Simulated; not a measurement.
Computed results, one entry a study.

### Surface bands of Cu(111), 13 layers

The cell holds 13 atoms: 13 Cu. Cell: a = 2.553 Å, b = 2.553 Å, c = 43.011 Å, α = 90.0°, β = 90.0°, γ = 60.0°. Vacuum lies along c.

| Quantity | Value |
| --- | --- |
| method | plane-wave DFT, LDA, built-in PAW (and 3 further levels or steps) |
| program | unnamed code |
| settings of one run | cutoff 420 eV, 18×18×1 k-mesh, Fermi-Dirac occupations, smearing width 0.05 eV, surface Cu(111), 13 layers, PAW set soft 2 |
| cost | 5 runs, 1.8 h in all on 4 threads of Arm Neoverse N1, shared host (the runs of this entry) |
| notes | The program’s warnings: xc potential rough in thin density. The in-plane lattice is held at a typed value, so part of the relaxation answers the strain against the functional’s own lattice constant. Image-potential states are missing at this level, since the potential falls off too fast in the vacuum. |
| work function | 5.12 eV |
| largest split over 2k that stays linear in k | 0.655 eV Å |
| surface-weighted level nearest the Fermi level at the zone centre | -0.347 eV |
| surface-weighted level nearest the Fermi level at K | -1.68 eV |
| surface-weighted level nearest the Fermi level at M | -0.888 eV |

22 levels at the symmetry points, from 3 eV under the Fermi level to 2.0 eV over it, pass the bound for weight on the outer layers; the nearest lies at -0.35 eV at Γ. Levels are listed where the outer two layers of both faces together hold 0.3 more of the projected weight than an even spread would give them (0.9 at most); these levels are without spin-orbit coupling; free-electron-like surface states are only partly caught by such projections, and levels that are merely confined by the slab can pass too.

[Hosts, paths, dates, database ids (printed as entryN), source tags and the programs' standing remarks are cut or masked in the printed files.]

[Maps of the electrostatic potential energy from the program leave out the sawtooth potential of an applied field or a dipole correction, so their vacuum need not be flat; planar profiles and work functions include it.]
